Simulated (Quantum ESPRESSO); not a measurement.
# Carriers in AlGa7N8 (alloy, x = 0.875, one random ordering in a cell of 16 atoms, cell built by hand)

Wanted: the gap, valleys, effective masses and constant-relaxation-time transport of AlGa7N8 (alloy, x = 0.875, one random ordering in a cell of 16 atoms, cell built by hand).

Program: Quantum ESPRESSO 7.5. Level of theory: DFT PBEsol, scalar-relativistic, plane waves, GBRV ultrasoft pseudopotentials. Results are calculated unless marked as measured.

The structure was built from a prototype and need not be the compound's stable phase.

### Step 1. Set-up

It takes space group F-43m (No. 216, cubic). Conventional cell: a = 8.970 Å, b = 8.970 Å, c = 8.970 Å, α = 90.00°, β = 90.00°, γ = 90.00°. Ga has 4 N at 1.94 Å nearest. Al has 4 N at 1.94 Å nearest. Nearest to N lie 4 Ga at 1.94 Å. N has 1 Al at 1.94 Å and 3 Ga at 1.94 Å nearest. Farther neighbours and most contacts between anions are not listed.

### Step 2. A first look on a coarse mesh

A coarse mesh with broad smearing shows cheaply whether there is a gap and how far the cell is from rest. The later settings follow from it.

Input file probe.in:

```
 &control
    calculation='scf',
    prefix='x',
    outdir='./tmp',
    pseudo_dir='./pseudo',
    tprnfor=.true.,
    tstress=.true.,
    verbosity='high',
 /
 &system
    ibrav=0,
    nat=16,
    ntyp=3,
    ecutwfc=45.0,
    ecutrho=270.0,
    occupations='smearing',
    smearing='gaussian',
    degauss=0.01,
 /
 &electrons
    conv_thr=1.0d-07,
    mixing_beta=0.7,
    electron_maxstep=100,
 /
ATOMIC_SPECIES
 Ga     69.7230  Ga.upf
 Al     26.9815  Al.upf
 N      14.0070  N.upf
CELL_PARAMETERS angstrom
     0.000000000    4.485000000    4.485000000
     4.485000000    0.000000000    4.485000000
     4.485000000    4.485000000    0.000000000
ATOMIC_POSITIONS crystal
 Ga     0.000000000   0.000000000   0.000000000
 Ga     0.000000000   0.500000000   0.000000000
 Ga     0.500000000   0.500000000   0.000000000
 Ga     0.500000000   0.000000000   0.000000000
 Ga     0.000000000   0.500000000   0.500000000
 Ga     0.000000000   0.000000000   0.500000000
 Ga     0.500000000   0.000000000   0.500000000
 Al     0.500000000   0.500000000   0.500000000
 N      0.875000000   0.375000000   0.875000000
 N      0.875000000   0.875000000   0.875000000
 N      0.375000000   0.875000000   0.875000000
 N      0.375000000   0.375000000   0.875000000
 N      0.875000000   0.875000000   0.375000000
 N      0.875000000   0.375000000   0.375000000
 N      0.375000000   0.375000000   0.375000000
 N      0.375000000   0.875000000   0.375000000
K_POINTS automatic
 4 4 4 0 0 0
```

Launch:

```sh
$ OMP_NUM_THREADS=1 mpirun -n 4 pw.x -nk 4 -in probe.in > probe.out
```

The program printed:

```text
Program PWSCF v.7.5

     This program is part of the open-source Quantum ESPRESSO suite
     for quantum simulation of materials; please cite
         "P. Giannozzi et al., J. Phys.:Condens. Matter 21 395502 (2009);
         "P. Giannozzi et al., J. Phys.:Condens. Matter 29 465901 (2017);
         "P. Giannozzi et al., J. Chem. Phys. 152 154105 (2020);
     in publications or presentations arising from this work. More details at

     Message from routine setup:
     using ibrav=0 with symmetry is DISCOURAGED, use correct ibrav instead

     G-vector sticks info
     --------------------
     sticks:   dense  smooth     PW     G-vecs:    dense   smooth      PW
     Sum        2677    1789    499                91305    49757    7391

     Using Slab Decomposition

     bravais-lattice index     =            0
     lattice parameter (alat)  =      11.9861  a.u.
     unit-cell volume          =    1217.6261 (a.u.)^3
     number of atoms/cell      =           16
     number of atomic types    =            3
     number of electrons       =       176.00
     number of Kohn-Sham states=          106
     kinetic-energy cutoff     =      45.0000  Ry
     charge density cutoff     =     270.0000  Ry
     scf convergence threshold =      1.0E-07
     mixing beta               =       0.7000
     number of iterations used =            8  plain     mixing
     Exchange-correlation= SLA  PW   PSX  PSC
                           (   1   4  10   8   0   0   0)

     celldm(1)=  11.986056  celldm(2)=   0.000000  celldm(3)=   0.000000
     celldm(4)=   0.000000  celldm(5)=   0.000000  celldm(6)=   0.000000

     crystal axes: (cart. coord. in units of alat)
               a(1) = (   0.000000   0.707107   0.707107 )
               a(2) = (   0.707107   0.000000   0.707107 )
               a(3) = (   0.707107   0.707107   0.000000 )

     reciprocal axes: (cart. coord. in units 2 pi/alat)
               b(1) = ( -0.707107  0.707107  0.707107 )
               b(2) = (  0.707107 -0.707107  0.707107 )
               b(3) = (  0.707107  0.707107 -0.707107 )

     PseudoPot. # 1 for Ga read from file:
     ./pseudo/Ga.upf
     Pseudo is Ultrasoft + core correction, Zval = 19.0
     Using radial grid of  871 points,  6 beta functions with:
                l(1) =   0
                l(2) =   0
                l(3) =   1
                l(4) =   1
                l(5) =   2
                l(6) =   2
     Q(r) pseudized with  8 coefficients,  rinner =    1.250   1.250   1.250
                                                       1.250   1.250

     PseudoPot. # 2 for Al read from file:
     ./pseudo/Al.upf
     Pseudo is Ultrasoft + core correction, Zval =  3.0
     Using radial grid of  893 points,  3 beta functions with:
                l(1) =   0
                l(2) =   1
                l(3) =   2
     Q(r) pseudized with  8 coefficients,  rinner =    0.900   0.900   0.900
                                                       0.900   0.900

     PseudoPot. # 3 for N  read from file:
     ./pseudo/N.upf
     Pseudo is Ultrasoft + core correction, Zval =  5.0
     Using radial grid of  729 points,  4 beta functions with:
                l(1) =   0
                l(2) =   0
                l(3) =   1
                l(4) =   1
     Q(r) pseudized with  8 coefficients,  rinner =    0.900   0.900   0.900

     atomic species   valence    mass     pseudopotential
     Ga               19.00    69.72300     Ga( 1.00)
     Al                3.00    26.98150     Al( 1.00)
     N                 5.00    14.00700     N ( 1.00)

     24 Sym. Ops. (no inversion) found

                                    s                        frac. trans.

      isym =  1     identity

 cryst.   s( 1) = (     1          0          0      )
                  (     0          1          0      )
                  (     0          0          1      )

 cart.    s( 1) = (  1.0000000 -0.0000000  0.0000000 )
                  ( -0.0000000  1.0000000  0.0000000 )
                  ( -0.0000000  0.0000000  1.0000000 )

      isym =  2     180 deg rotation - cart. axis [0,0,1]

 cryst.   s( 2) = (     0          1         -1      )
                  (     1          0         -1      )
                  (     0          0         -1      )

 cart.    s( 2) = ( -1.0000000  0.0000000  0.0000000 )
                  (  0.0000000 -1.0000000  0.0000000 )
                  (  0.0000000 -0.0000000  1.0000000 )

      isym =  3     180 deg rotation - cart. axis [0,1,0]

 cryst.   s( 3) = (     0         -1          1      )
                  (     0         -1          0      )
                  (     1         -1          0      )

 cart.    s( 3) = ( -1.0000000 -0.0000000 -0.0000000 )
                  (  0.0000000  1.0000000 -0.0000000 )
                  (  0.0000000  0.0000000 -1.0000000 )

      isym =  4     180 deg rotation - cart. axis [1,0,0]

 cryst.   s( 4) = (    -1          0          0      )
                  (    -1          0          1      )
                  (    -1          1          0      )

 cart.    s( 4) = (  1.0000000  0.0000000 -0.0000000 )
                  ( -0.0000000 -1.0000000 -0.0000000 )
                  ( -0.0000000 -0.0000000 -1.0000000 )

      isym =  5     120 deg rotation - cart. axis [-1,-1,-1]

 cryst.   s( 5) = (     0          0          1      )
[...]
cart.    s( 5) = (  0.0000000  1.0000000 -0.0000000 )
[...]
isym =  6     120 deg rotation - cart. axis [-1,1,1]

 cryst.   s( 6) = (     1         -1          0      )
[...]
cart.    s( 6) = ( -0.0000000 -1.0000000 -0.0000000 )
[...]
isym =  7     120 deg rotation - cart. axis [1,1,-1]

 cryst.   s( 7) = (    -1          1          0      )
[...]
cart.    s( 7) = ( -0.0000000  1.0000000  0.0000000 )
[...]
isym =  8     120 deg rotation - cart. axis [1,-1,1]

 cryst.   s( 8) = (     0          0         -1      )
[...]
cart.    s( 8) = (  0.0000000 -1.0000000  0.0000000 )
[...]
isym =  9     120 deg rotation - cart. axis [1,1,1]

 cryst.   s( 9) = (     0          1          0      )
[...]
cart.    s( 9) = ( -0.0000000  0.0000000  1.0000000 )
[...]
isym = 10     120 deg rotation - cart. axis [-1,1,-1]

 cryst.   s(10) = (    -1          0          1      )
[...]
cart.    s(10) = (  0.0000000 -0.0000000  1.0000000 )
[...]
isym = 11     120 deg rotation - cart. axis [1,-1,-1]

[...]
12.2964  13.5557  13.5557  13.5557  15.0749  15.0749  15.0749  15.5557
    16.8813  16.8813  17.7603  19.0591  19.0591  19.0591  19.1967  20.4497
    20.4497  20.7013

     occupation numbers
     1.0000   1.0000   1.0000   1.0000   1.0000   1.0000   1.0000   1.0000
     1.0000   1.0000   1.0000   1.0000   1.0000   1.0000   1.0000   1.0000
     1.0000   1.0000   1.0000   1.0000   1.0000   1.0000   1.0000   1.0000
[...]
0.0000   0.0000

          k = 0.1768 0.1768-0.1768 (  6204 PWs)   bands (ev):

[...]
20.6265  20.6266

     occupation numbers
[...]
0.0000   0.0000

          k =-0.3536-0.3536 0.3536 (  6230 PWs)   bands (ev):

[...]
20.5381  20.5382

     occupation numbers
[...]
0.0000   0.0000

          k = 0.3536 0.0000 0.0000 (  6206 PWs)   bands (ev):

[...]
20.5618  20.5640

     occupation numbers
[...]
0.0000   0.0000

          k =-0.1768-0.5303 0.5303 (  6210 PWs)   bands (ev):

[...]
19.9833  20.0648

     occupation numbers
[...]
0.0000   0.0000

          k = 0.0000-0.3536 0.3536 (  6211 PWs)   bands (ev):

[...]
20.3435  20.4272

     occupation numbers
[...]
0.0000   0.0000

          k =-0.7071 0.0000 0.0000 (  6218 PWs)   bands (ev):

[...]
19.8826  19.8826

     occupation numbers
[...]
0.0000   0.0000

          k =-0.7071 0.3536 0.0000 (  6228 PWs)   bands (ev):

[...]
19.9832  20.1354

     occupation numbers
[...]
1.0000   1.0000   1.0000   1.0000   1.0000   1.0000   1.0000   1.0000
     1.0000   1.0000   1.0000   1.0000   1.0000   1.0000   1.0000   1.0000
     1.0000   1.0000   1.0000   1.0000   1.0000   1.0000   1.0000   1.0000
     1.0000   1.0000   1.0000   1.0000   1.0000   1.0000   1.0000   1.0000
     1.0000   1.0000   1.0000   1.0000   1.0000   1.0000   1.0000   1.0000
     1.0000   1.0000   1.0000   1.0000   1.0000   1.0000   1.0000   1.0000
     0.0000   0.0000   0.0000   0.0000   0.0000   0.0000   0.0000   0.0000
     0.0000   0.0000   0.0000   0.0000   0.0000   0.0000   0.0000   0.0000
     0.0000   0.0000

     the Fermi energy is    11.3473 ev

!    total energy              =   -3073.14346435 Ry
     estimated scf accuracy    <          5.8E-09 Ry
     smearing contrib. (-TS)   =      -0.00000000 Ry
     internal energy E=F+TS    =   -3073.14346435 Ry

     The total energy is F=E-TS. E is the sum of the following terms:
     one-electron contribution =   -2483.11701463 Ry
     hartree contribution      =    1333.56640626 Ry
     xc contribution           =    -384.08795366 Ry
     ewald contribution        =   -1539.50490232 Ry

     convergence has been achieved in  11 iterations

     Forces acting on atoms (cartesian axes, Ry/au):

     atom    1 type  1   force =     0.00000000   -0.00000000   -0.00000000
     atom    2 type  1   force =     0.00000000    0.00142212   -0.00000000
     atom    3 type  1   force =     0.00000000   -0.00000000   -0.00142212
     atom    4 type  1   force =     0.00142212    0.00000000   -0.00000000
     atom    5 type  1   force =    -0.00142212   -0.00000000    0.00000000
     atom    6 type  1   force =    -0.00000000    0.00000000    0.00142212
     atom    7 type  1   force =    -0.00000000   -0.00142212    0.00000000
     atom    8 type  2   force =     0.00000000   -0.00000000    0.00000000
     atom    9 type  3   force =    -0.00014018    0.00014018   -0.00014018
     atom   10 type  3   force =     0.00014018    0.00014018    0.00014018
     atom   11 type  3   force =     0.00014018   -0.00014018   -0.00014018
     atom   12 type  3   force =    -0.02009414   -0.02009414    0.02009414
     atom   13 type  3   force =    -0.00014018   -0.00014018    0.00014018
     atom   14 type  3   force =     0.02009414   -0.02009414   -0.02009414
     atom   15 type  3   force =     0.02009414    0.02009414    0.02009414
     atom   16 type  3   force =    -0.02009414    0.02009414   -0.02009414
     The non-local contrib.  to forces
[...]
The ionic contribution  to forces
[...]
The local contribution  to forces
[...]
The core correction contribution to forces
[...]
The Hubbard contrib.    to forces
[...]
The SCF correction term to forces
[...]
atom    9 type  3   force =     0.00001473   -0.00001473    0.00001473
     atom   10 type  3   force =    -0.00001473   -0.00001473   -0.00001473
     atom   11 type  3   force =    -0.00001473    0.00001473    0.00001473
     atom   12 type  3   force =     0.00002817    0.00002817   -0.00002817
     atom   13 type  3   force =     0.00001473    0.00001473   -0.00001473
     atom   14 type  3   force =    -0.00002817    0.00002817    0.00002817
     atom   15 type  3   force =    -0.00002817   -0.00002817   -0.00002817
     atom   16 type  3   force =     0.00002817   -0.00002817    0.00002817

     Total force =     0.069697     Total SCF correction =     0.000663

     Computing stress (Cartesian axis) and pressure

          total   stress  (Ry/bohr**3)                   (kbar)     P=       -4.17
  -0.00002838   0.00000000   0.00000000           -4.17        0.00        0.00
   0.00000000  -0.00002838   0.00000000            0.00       -4.17        0.00
   0.00000000   0.00000000  -0.00002838            0.00        0.00       -4.17

     kinetic stress (kbar)  20058.05     -0.00     -0.00
                               -0.00  20058.05      0.00
                               -0.00      0.00  20058.05

     local   stress (kbar)  -7750.25     -0.00     -0.00
                               -0.00  -7750.25     -0.00
                               -0.00     -0.00  -7750.25

     nonloc. stress (kbar)   9062.57      0.00      0.00
                                0.00   9062.57      0.00
                                0.00      0.00   9062.57

     hartree stress (kbar)  53704.06     -0.00      0.00
                               -0.00  53704.06      0.00
                                0.00      0.00  53704.06

     exc-cor stress (kbar)  -5832.60     -0.00      0.00
                               -0.00  -5832.60      0.00
                                0.00      0.00  -5832.60

     corecor stress (kbar)  -7248.58      0.00      0.00
                                0.00  -7248.58      0.00
                                0.00      0.00  -7248.58

     ewald   stress (kbar) -61997.41     -0.00     -0.00
                               -0.00 -61997.41     -0.00
                               -0.00     -0.00 -61997.41

     hubbard stress (kbar)      0.00      0.00      0.00
                                0.00      0.00      0.00
                                0.00      0.00      0.00

     DFT-D   stress (kbar)      0.00      0.00      0.00
[...]
XDM     stress (kbar)      0.00      0.00      0.00
[...]
dft-nl  stress (kbar)      0.00      0.00      0.00
                                0.00      0.00      0.00
                                0.00      0.00      0.00

     TS-vdW  stress (kbar)      0.00      0.00      0.00
                                0.00      0.00      0.00
                                0.00      0.00      0.00

     MDB     stress (kbar)      0.00      0.00      0.00
                                0.00      0.00      0.00
                                0.00      0.00      0.00

     3D-RISM stress (kbar)      0.00      0.00      0.00
                                0.00      0.00      0.00
                                0.00      0.00      0.00

     Writing all to output data dir ./tmp/x.save/ :
     XML data file, charge density, pseudopotentials, collected wavefunctions

   JOB DONE.
```

Wall time 59 s (4 MPI ranks of Arm Neoverse V1, shared host); peak memory 0.23 GiB.

This step gave:

```yaml
free_energy: -41812.2469 eV
energy_per_atom: -2613.2654 eV
volume_per_atom: 11.28 Å³
pressure: -0.417 GPa
gap_on_the_ground_state_mesh: 1.958 eV
```

Force by atom:

| atom | x (eV/Å) | y (eV/Å) | z (eV/Å) | size |
| --- | --- | --- | --- | --- |
| Ga1 | 0.000 | 0.000 | 0.000 | 0.000 |
| Ga2 | 0.000 | 0.037 | 0.000 | 0.037 |
| Ga3 | 0.000 | 0.000 | -0.037 | 0.037 |
| Ga4 | 0.037 | 0.000 | 0.000 | 0.037 |
| Ga5 | -0.037 | 0.000 | 0.000 | 0.037 |
| Ga6 | 0.000 | 0.000 | 0.037 | 0.037 |
| Ga7 | 0.000 | -0.037 | 0.000 | 0.037 |
| Al8 | 0.000 | 0.000 | 0.000 | 0.000 |
| N9 | -0.004 | 0.004 | -0.004 | 0.006 |
| N10 | 0.004 | 0.004 | 0.004 | 0.006 |
| N11 | 0.004 | -0.004 | -0.004 | 0.006 |
| N12 | -0.517 | -0.517 | 0.517 | 0.895 |
| N13 | -0.004 | -0.004 | 0.004 | 0.006 |
| N14 | 0.517 | -0.517 | -0.517 | 0.895 |
| N15 | 0.517 | 0.517 | 0.517 | 0.895 |
| N16 | -0.517 | 0.517 | -0.517 | 0.895 |

The cell starts near rest (-0.4 GPa), and the mesh shows a gap of 1.96 eV.

(Continued in part 2 of 7.)

[Launcher and loader lines and one remark on files are left out of these logs.]

[Logs are printed without paths, hosts, clocks, repeated set-up lines and the standing remarks that a program may print on its own settings, such as how far it seeks lower states.]

[Hosts, paths, dates, database ids (printed as entryN), source tags and the programs' standing remarks are cut or masked in the printed files.]
